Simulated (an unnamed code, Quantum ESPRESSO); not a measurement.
# 1T-ZrSSe, 1 layer against a metal electrode, part 3 of 4

Aim: potential against charge for 1T-ZrSSe, 1 layer facing a metal electrode, and the capacitance that follows.

Quantum ESPRESSO 7.5; plane-wave DFT, PBE, GBRV ultrasoft pseudopotentials; geometry by the unnamed code with PAW datasets.

So far. Step 3 (Self-consistent run: charge -0.0363 e): Inside the slab this potential holds the local part of the pseudopotentials, which can be repulsive at the nuclei; only its value in the vacuum has a meaning of its own. Step 3 (Self-consistent run: charge -0.0363 e): Gauss's law asks for a slope of 180.95 q/A = -0.542 eV/Å in the gap; the run gives -0.542.

### Step 4. SCF with pw.x: charge -0.0182 e

The charge is stepped; where the run before has converged, its density is the start.

Input file q1.in:

```
&control
  prefix = 'q1'
  outdir = './out'
  pseudo_dir = './pseudo'
  calculation = 'scf'
  tprnfor = .true.
/
&system
  ibrav = 0
  nat = 3
  ntyp = 3
  ecutwfc = 40
  ecutrho = 200
  occupations = 'smearing'
  smearing = 'fd'
  degauss = 0.004
  assume_isolated = 'esm'
  esm_bc = 'bc3'
  tot_charge = -0.0182
/
&electrons
  conv_thr = 1e-08
  mixing_beta = 0.4
  electron_maxstep = 120
  mixing_mode = 'local-TF'
  startingpot = 'file'
/
ATOMIC_SPECIES
  Se  78.9710  se_pbe_v1.uspp.F.UPF
  Zr  91.2240  zr_pbe_v1.uspp.F.UPF
  S   32.0600  s_pbe_v1.4.uspp.F.UPF
CELL_PARAMETERS angstrom
  3.74167672945524 0.00000000000000 0.00000000000000
  -1.87083836472762 3.24038710045731 0.00000000000000
  0.00000000000000 0.00000000000000 19.30225778000000
ATOMIC_POSITIONS crystal
  Se  0.666666666667 0.333333333333 -0.026602678284
  Zr  0.000000000000 -0.000000000000 0.058306597630
  S   0.333333333333 0.666666666667 0.130217500073
K_POINTS automatic
  30 30 1 0 0 0
```

Launch:

```bash
> cp -r out/q0.save out/q1.save
> OMP_NUM_THREADS=1 mpirun -n 4 pw.x -nk 4 -in q1.in > q1.out
```

Output:

```text
[banner, memory and clock lines left out]
Program PWSCF v.7.5 starts
[...]
Message from routine setup:
[...]
number of electrons       =        24.02
     number of Kohn-Sham states=           16
     kinetic-energy cutoff     =      40.0000  Ry
     charge density cutoff     =     200.0000  Ry
[...]
number of k points=    91  Fermi-Dirac smearing, width (Ry)=  0.0040
[...]
Dense  grid:    75321 G-vectors     FFT dimensions: (  32,  32, 180)
[...]
The initial density is read from file :
[...]
negative rho (up, down):  6.282E-02 0.000E+00
     Starting wfcs are   21 randomized atomic wfcs
[...]
negative rho (up, down):  6.286E-02 0.000E+00
[...]
estimated scf accuracy    <       0.01011152 Ry
[...]
negative rho (up, down):  6.339E-02 0.000E+00
[...]
estimated scf accuracy    <       0.00646566 Ry
[...]
negative rho (up, down):  6.310E-02 0.000E+00
[...]
estimated scf accuracy    <       0.00040401 Ry
[...]
negative rho (up, down):  6.291E-02 0.000E+00
[...]
estimated scf accuracy    <       0.00076768 Ry
[...]
negative rho (up, down):  6.265E-02 0.000E+00
[...]
estimated scf accuracy    <       0.00014045 Ry
[...]
negative rho (up, down):  6.264E-02 0.000E+00
[...]
estimated scf accuracy    <       0.00056225 Ry
[...]
negative rho (up, down):  6.260E-02 0.000E+00
[...]
estimated scf accuracy    <       0.00009876 Ry
[...]
negative rho (up, down):  6.269E-02 0.000E+00
[...]
estimated scf accuracy    <       0.00004800 Ry
[...]
negative rho (up, down):  6.273E-02 0.000E+00
[...]
estimated scf accuracy    <       0.00002349 Ry
[...]
negative rho (up, down):  6.271E-02 0.000E+00
[...]
estimated scf accuracy    <       0.00002628 Ry
[...]
negative rho (up, down):  6.279E-02 0.000E+00
[...]
estimated scf accuracy    <       0.00002071 Ry
[...]
negative rho (up, down):  6.284E-02 0.000E+00
[...]
estimated scf accuracy    <       0.00000690 Ry
[...]
negative rho (up, down):  6.283E-02 0.000E+00
[...]
estimated scf accuracy    <       0.00000227 Ry
[...]
negative rho (up, down):  6.285E-02 0.000E+00
[...]
estimated scf accuracy    <       0.00000191 Ry
[...]
negative rho (up, down):  6.288E-02 0.000E+00
[...]
estimated scf accuracy    <       0.00000180 Ry
[...]
negative rho (up, down):  6.289E-02 0.000E+00
[...]
estimated scf accuracy    <       0.00000112 Ry
[...]
negative rho (up, down):  6.288E-02 0.000E+00
[...]
estimated scf accuracy    <       0.00000151 Ry
[...]
negative rho (up, down):  6.288E-02 0.000E+00
[...]
estimated scf accuracy    <       0.00000136 Ry
[...]
negative rho (up, down):  6.287E-02 0.000E+00
[...]
estimated scf accuracy    <       0.00000107 Ry
[...]
negative rho (up, down):  6.289E-02 0.000E+00
[...]
estimated scf accuracy    <       0.00000114 Ry
[...]
negative rho (up, down):  6.288E-02 0.000E+00
[...]
estimated scf accuracy    <       0.00000132 Ry
[...]
negative rho (up, down):  6.288E-02 0.000E+00
[...]
estimated scf accuracy    <       0.00000014 Ry
[...]
negative rho (up, down):  6.288E-02 0.000E+00
[...]
estimated scf accuracy    <       0.00000028 Ry
[...]
negative rho (up, down):  6.288E-02 0.000E+00
[...]
estimated scf accuracy    <       0.00000010 Ry
[...]
negative rho (up, down):  6.288E-02 0.000E+00
[...]
estimated scf accuracy    <       0.00000002 Ry
[...]
negative rho (up, down):  6.290E-02 0.000E+00
[...]
the Fermi energy is    -3.4966 ev
!    total energy              =    -167.18146010 Ry
     estimated scf accuracy    <          3.3E-09 Ry
     smearing contrib. (-TS)   =      -0.00024356 Ry
     internal energy E=F+TS    =    -167.18121654 Ry
[...]
one-electron contribution =   -5017.20782751 Ry
     hartree contribution      =    2506.80315442 Ry
     xc contribution           =     -55.92580945 Ry
     ewald contribution        =    2399.14926600 Ry
     convergence has been achieved in  26 iterations
     negative rho (up, down):  6.290E-02 0.000E+00
[...]
Total force =     0.002910     Total SCF correction =     0.000074
[...]
```

This step gave:

* Fermi energy: -3.497 eV
* vacuum line at the lower end of the cell, over the Fermi level: 5.223 eV
* slope of the potential above: -0.2720 eV/Å
* vacuum line at the upper end of the cell, over the Fermi level: 3.496 eV

The electrode's potential over the Fermi level goes from 1.794 to 3.496 eV, the far face's from 5.187 to 5.223 eV.

### Step 5. Ground state

q2.in, as its differences from the input of step 4:

```diff
@@ -1,3 +1,3 @@
 &control
-  prefix = 'q1'
+  prefix = 'q2'
   outdir = './out'
@@ -18,3 +18,3 @@
   esm_bc = 'bc3'
-  tot_charge = -0.0182
+  tot_charge = 0.0
 /
```

Launch:

```bash
> cp -r out/q1.save out/q2.save
> OMP_NUM_THREADS=1 mpirun -n 4 pw.x -nk 4 -in q2.in > q2.out
```

Output:

```text
[banner, memory and clock lines left out]
Program PWSCF v.7.5 starts
[...]
Message from routine setup:
[...]
number of electrons       =        24.00
     number of Kohn-Sham states=           16
     kinetic-energy cutoff     =      40.0000  Ry
     charge density cutoff     =     200.0000  Ry
[...]
number of k points=    91  Fermi-Dirac smearing, width (Ry)=  0.0040
[...]
Dense  grid:    75321 G-vectors     FFT dimensions: (  32,  32, 180)
[...]
The initial density is read from file :
[...]
negative rho (up, down):  6.285E-02 0.000E+00
     Starting wfcs are   21 randomized atomic wfcs
[...]
negative rho (up, down):  6.289E-02 0.000E+00
[...]
estimated scf accuracy    <       0.01027906 Ry
[...]
negative rho (up, down):  6.339E-02 0.000E+00
[...]
estimated scf accuracy    <       0.00650121 Ry
[...]
negative rho (up, down):  6.304E-02 0.000E+00
[...]
estimated scf accuracy    <       0.00040238 Ry
[...]
negative rho (up, down):  6.289E-02 0.000E+00
[...]
estimated scf accuracy    <       0.00092244 Ry
[...]
negative rho (up, down):  6.269E-02 0.000E+00
[...]
estimated scf accuracy    <       0.00015116 Ry
[...]
negative rho (up, down):  6.267E-02 0.000E+00
[...]
estimated scf accuracy    <       0.00070435 Ry
[...]
negative rho (up, down):  6.262E-02 0.000E+00
[...]
estimated scf accuracy    <       0.00012307 Ry
[...]
negative rho (up, down):  6.272E-02 0.000E+00
[...]
estimated scf accuracy    <       0.00001095 Ry
[...]
negative rho (up, down):  6.269E-02 0.000E+00
[...]
estimated scf accuracy    <       0.00003634 Ry
[...]
negative rho (up, down):  6.276E-02 0.000E+00
[...]
estimated scf accuracy    <       0.00005961 Ry
[...]
negative rho (up, down):  6.280E-02 0.000E+00
[...]
estimated scf accuracy    <       0.00001475 Ry
[...]
negative rho (up, down):  6.282E-02 0.000E+00
[...]
estimated scf accuracy    <       0.00000131 Ry
[...]
negative rho (up, down):  6.282E-02 0.000E+00
[...]
estimated scf accuracy    <       0.00001336 Ry
[...]
negative rho (up, down):  6.285E-02 0.000E+00
[...]
estimated scf accuracy    <       0.00000652 Ry
[...]
negative rho (up, down):  6.289E-02 0.000E+00
[...]
estimated scf accuracy    <       0.00000454 Ry
[...]
negative rho (up, down):  6.290E-02 0.000E+00
[...]
estimated scf accuracy    <       0.00000134 Ry
[...]
negative rho (up, down):  6.290E-02 0.000E+00
[...]
estimated scf accuracy    <       0.00000060 Ry
[...]
negative rho (up, down):  6.291E-02 0.000E+00
[...]
estimated scf accuracy    <       0.00000044 Ry
[...]
negative rho (up, down):  6.290E-02 0.000E+00
[...]
estimated scf accuracy    <       0.00000023 Ry
[...]
negative rho (up, down):  6.290E-02 0.000E+00
[...]
estimated scf accuracy    <       0.00000006 Ry
[...]
negative rho (up, down):  6.290E-02 0.000E+00
[...]
estimated scf accuracy    <       0.00000002 Ry
[...]
negative rho (up, down):  6.291E-02 0.000E+00
[...]
estimated scf accuracy    <       0.00000002 Ry
[...]
negative rho (up, down):  6.291E-02 0.000E+00
[...]
estimated scf accuracy    <       0.00000004 Ry
[...]
negative rho (up, down):  6.291E-02 0.000E+00
[...]
estimated scf accuracy    <       0.00000002 Ry
[...]
negative rho (up, down):  6.292E-02 0.000E+00
[...]
estimated scf accuracy    <       0.00000006 Ry
[...]
negative rho (up, down):  6.292E-02 0.000E+00
[...]
the Fermi energy is    -5.5191 ev
!    total energy              =    -167.17558531 Ry
     estimated scf accuracy    <          7.7E-10 Ry
     smearing contrib. (-TS)   =      -0.00000250 Ry
     internal energy E=F+TS    =    -167.17558281 Ry
[...]
one-electron contribution =   -5014.24617326 Ry
     hartree contribution      =    2503.83664169 Ry
     xc contribution           =     -55.91531724 Ry
     ewald contribution        =    2399.14926600 Ry
     convergence has been achieved in  26 iterations
     negative rho (up, down):  6.292E-02 0.000E+00
[...]
Total force =     0.000618     Total SCF correction =     0.000060
[...]
```

Read from the output:

| Item | Value |
| --- | --- |
| Fermi energy | -5.519 eV |
| vacuum line at the lower end of the cell, over the Fermi level | 5.562 eV |
| slope of the potential above | -7.57e-6 eV/Å |
| vacuum line at the upper end of the cell, over the Fermi level | 5.519 eV |

The run needed 26 iterations to bring the estimated error under 1e-08 Ry.

The electrode's potential over the Fermi level goes from 3.496 to 5.519 eV, the far face's from 5.223 to 5.562 eV. The neutral sheet has a gap, in which the smearing places the Fermi level.

### Step 6. SCF with pw.x: charge 0.0182 e

q3.in, as its differences from the input of step 5:

```diff
@@ -1,3 +1,3 @@
 &control
-  prefix = 'q2'
+  prefix = 'q3'
   outdir = './out'
@@ -18,3 +18,3 @@
   esm_bc = 'bc3'
-  tot_charge = 0.0
+  tot_charge = 0.0182
 /
```

Launch:

```bash
> cp -r out/q2.save out/q3.save
> OMP_NUM_THREADS=1 mpirun -n 4 pw.x -nk 4 -in q3.in > q3.out
```

Output:

```text
[banner, memory and clock lines left out]
Program PWSCF v.7.5 starts
[...]
Message from routine setup:
[...]
number of electrons       =        23.98
     number of Kohn-Sham states=           16
     kinetic-energy cutoff     =      40.0000  Ry
     charge density cutoff     =     200.0000  Ry
[...]
number of k points=    91  Fermi-Dirac smearing, width (Ry)=  0.0040
[...]
Dense  grid:    75321 G-vectors     FFT dimensions: (  32,  32, 180)
[...]
The initial density is read from file :
[...]
negative rho (up, down):  6.288E-02 0.000E+00
     Starting wfcs are   21 randomized atomic wfcs
[...]
negative rho (up, down):  6.291E-02 0.000E+00
[...]
estimated scf accuracy    <       0.00970044 Ry
[...]
negative rho (up, down):  6.340E-02 0.000E+00
[...]
estimated scf accuracy    <       0.00606079 Ry
[...]
negative rho (up, down):  6.308E-02 0.000E+00
[...]
estimated scf accuracy    <       0.00041992 Ry
[...]
negative rho (up, down):  6.294E-02 0.000E+00
[...]
estimated scf accuracy    <       0.00095621 Ry
[...]
negative rho (up, down):  6.269E-02 0.000E+00
[...]
estimated scf accuracy    <       0.00020911 Ry
[...]
negative rho (up, down):  6.266E-02 0.000E+00
[...]
estimated scf accuracy    <       0.00076297 Ry
[...]
negative rho (up, down):  6.262E-02 0.000E+00
[...]
estimated scf accuracy    <       0.00012773 Ry
[...]
negative rho (up, down):  6.272E-02 0.000E+00
[...]
estimated scf accuracy    <       0.00000940 Ry
[...]
negative rho (up, down):  6.270E-02 0.000E+00
[...]
estimated scf accuracy    <       0.00006582 Ry
[...]
negative rho (up, down):  6.277E-02 0.000E+00
[...]
estimated scf accuracy    <       0.00009146 Ry
[...]
negative rho (up, down):  6.280E-02 0.000E+00
[...]
estimated scf accuracy    <       0.00002750 Ry
[...]
negative rho (up, down):  6.281E-02 0.000E+00
[...]
estimated scf accuracy    <       0.00000159 Ry
[...]
negative rho (up, down):  6.284E-02 0.000E+00
[...]
estimated scf accuracy    <       0.00002134 Ry
[...]
negative rho (up, down):  6.285E-02 0.000E+00
[...]
estimated scf accuracy    <       0.00000114 Ry
[...]
negative rho (up, down):  6.289E-02 0.000E+00
[...]
estimated scf accuracy    <       0.00000139 Ry
[...]
negative rho (up, down):  6.292E-02 0.000E+00
[...]
estimated scf accuracy    <       0.00000065 Ry
[...]
negative rho (up, down):  6.292E-02 0.000E+00
[...]
estimated scf accuracy    <       0.00000006 Ry
[...]
negative rho (up, down):  6.292E-02 0.000E+00
[...]
estimated scf accuracy    <       0.00000026 Ry
[...]
negative rho (up, down):  6.292E-02 0.000E+00
[...]
estimated scf accuracy    <       0.00000018 Ry
[...]
negative rho (up, down):  6.292E-02 0.000E+00
[...]
estimated scf accuracy    <       0.00000014 Ry
[...]
negative rho (up, down):  6.293E-02 0.000E+00
[...]
estimated scf accuracy    <       0.00000009 Ry
[...]
negative rho (up, down):  6.293E-02 0.000E+00
[...]
the Fermi energy is    -7.5969 ev
!    total energy              =    -167.16665870 Ry
     estimated scf accuracy    <          2.1E-09 Ry
     smearing contrib. (-TS)   =      -0.00014187 Ry
     internal energy E=F+TS    =    -167.16651683 Ry
[...]
one-electron contribution =   -5011.26028641 Ry
     hartree contribution      =    2500.84818386 Ry
     xc contribution           =     -55.90368029 Ry
     ewald contribution        =    2399.14926600 Ry
     convergence has been achieved in  22 iterations
     negative rho (up, down):  6.293E-02 0.000E+00
[...]
Total force =     0.004819     Total SCF correction =     0.000238
[...]
```

Read from the output:

```
Fermi energy                                                   : -7.597 eV
vacuum line at the lower end of the cell, over the Fermi level : 5.937 eV
slope of the potential above                                   : 0.2720 eV/Å
vacuum line at the upper end of the cell, over the Fermi level : 7.597 eV
```

The electrode's potential over the Fermi level goes from 5.519 to 7.597 eV, the far face's from 5.562 to 5.937 eV. The neutral sheet has a gap, in which the smearing places the Fermi level.

### Step 7. SCF with pw.x: charge 0.0363 e

q4.in, as its differences from the input of step 6:

```diff
@@ -1,3 +1,3 @@
 &control
-  prefix = 'q3'
+  prefix = 'q4'
   outdir = './out'
@@ -18,3 +18,3 @@
   esm_bc = 'bc3'
-  tot_charge = 0.0182
+  tot_charge = 0.0363
 /
```

Launch:

```bash
> cp -r out/q3.save out/q4.save
> OMP_NUM_THREADS=1 mpirun -n 4 pw.x -nk 4 -in q4.in > q4.out
```

Output:

```text
[banner, memory and clock lines left out]
Program PWSCF v.7.5 starts
[...]
Message from routine setup:
[...]
number of electrons       =        23.96
     number of Kohn-Sham states=           16
     kinetic-energy cutoff     =      40.0000  Ry
     charge density cutoff     =     200.0000  Ry
[...]
number of k points=    91  Fermi-Dirac smearing, width (Ry)=  0.0040
[...]
Dense  grid:    75321 G-vectors     FFT dimensions: (  32,  32, 180)
[...]
The initial density is read from file :
[...]
negative rho (up, down):  6.288E-02 0.000E+00
     Starting wfcs are   21 randomized atomic wfcs
[...]
negative rho (up, down):  6.290E-02 0.000E+00
[...]
estimated scf accuracy    <       0.00955946 Ry
[...]
negative rho (up, down):  6.332E-02 0.000E+00
[...]
estimated scf accuracy    <       0.00590161 Ry
[...]
negative rho (up, down):  6.306E-02 0.000E+00
[...]
estimated scf accuracy    <       0.00041277 Ry
[...]
negative rho (up, down):  6.295E-02 0.000E+00
[...]
estimated scf accuracy    <       0.00098658 Ry
[...]
negative rho (up, down):  6.268E-02 0.000E+00
[...]
estimated scf accuracy    <       0.00030343 Ry
[...]
negative rho (up, down):  6.266E-02 0.000E+00
[...]
estimated scf accuracy    <       0.00061806 Ry
[...]
negative rho (up, down):  6.263E-02 0.000E+00
[...]
estimated scf accuracy    <       0.00009170 Ry
[...]
negative rho (up, down):  6.272E-02 0.000E+00
[...]
estimated scf accuracy    <       0.00000857 Ry
[...]
negative rho (up, down):  6.270E-02 0.000E+00
[...]
estimated scf accuracy    <       0.00005678 Ry
[...]
negative rho (up, down):  6.281E-02 0.000E+00
[...]
estimated scf accuracy    <       0.00003657 Ry
[...]
negative rho (up, down):  6.283E-02 0.000E+00
[...]
estimated scf accuracy    <       0.00000880 Ry
[...]
negative rho (up, down):  6.287E-02 0.000E+00
[...]
estimated scf accuracy    <       0.00000254 Ry
[...]
negative rho (up, down):  6.287E-02 0.000E+00
[...]
estimated scf accuracy    <       0.00001007 Ry
[...]
negative rho (up, down):  6.288E-02 0.000E+00
[...]
estimated scf accuracy    <       0.00000462 Ry
[...]
negative rho (up, down):  6.290E-02 0.000E+00
[...]
estimated scf accuracy    <       0.00000026 Ry
[...]
negative rho (up, down):  6.289E-02 0.000E+00
[...]
estimated scf accuracy    <       0.00000057 Ry
[...]
negative rho (up, down):  6.290E-02 0.000E+00
[...]
estimated scf accuracy    <       0.00000018 Ry
[...]
negative rho (up, down):  6.291E-02 0.000E+00
[...]
estimated scf accuracy    <       0.00000049 Ry
[...]
negative rho (up, down):  6.292E-02 0.000E+00
[...]
estimated scf accuracy    <       0.00000046 Ry
[...]
negative rho (up, down):  6.292E-02 0.000E+00
[...]
estimated scf accuracy    <       0.00000013 Ry
[...]
negative rho (up, down):  6.292E-02 0.000E+00
[...]
estimated scf accuracy    <       0.00000005 Ry
[...]
negative rho (up, down):  6.292E-02 0.000E+00
[...]
estimated scf accuracy    <       0.00000003 Ry
[...]
negative rho (up, down):  6.293E-02 0.000E+00
[...]
estimated scf accuracy    <       0.00000003 Ry
[...]
negative rho (up, down):  6.293E-02 0.000E+00
[...]
the Fermi energy is    -9.3719 ev
!    total energy              =    -167.15536964 Ry
     estimated scf accuracy    <          2.5E-09 Ry
     smearing contrib. (-TS)   =      -0.00019367 Ry
     internal energy E=F+TS    =    -167.15517596 Ry
[...]
one-electron contribution =   -5008.27659794 Ry
     hartree contribution      =    2497.86408384 Ry
     xc contribution           =     -55.89192787 Ry
     ewald contribution        =    2399.14926600 Ry
     convergence has been achieved in  24 iterations
     negative rho (up, down):  6.293E-02 0.000E+00
[...]
Total force =     0.009017     Total SCF correction =     0.000229
[...]
```

Numbers from this step:

- Fermi energy: -9.372 eV
- vacuum line at the lower end of the cell, over the Fermi level: 6.010 eV
- slope of the potential above: 0.5424 eV/Å
- vacuum line at the upper end of the cell, over the Fermi level: 9.373 eV

The electrode's potential over the Fermi level goes from 7.597 to 9.373 eV, the far face's from 5.937 to 6.010 eV.

[end of part 3 of 4]

[Logs are printed without paths, hosts, clocks, repeated set-up lines and the standing remarks that a program may print on its own settings, such as how far it seeks lower states.]

[Hosts, paths, dates, database ids (printed as entryN), source tags and the programs' standing remarks are cut or masked in the printed files.]

[Maps of the electrostatic potential energy from the unnamed code leave out the sawtooth potential of an applied field or a dipole correction, so their vacuum need not be flat; planar profiles and work functions include it.]
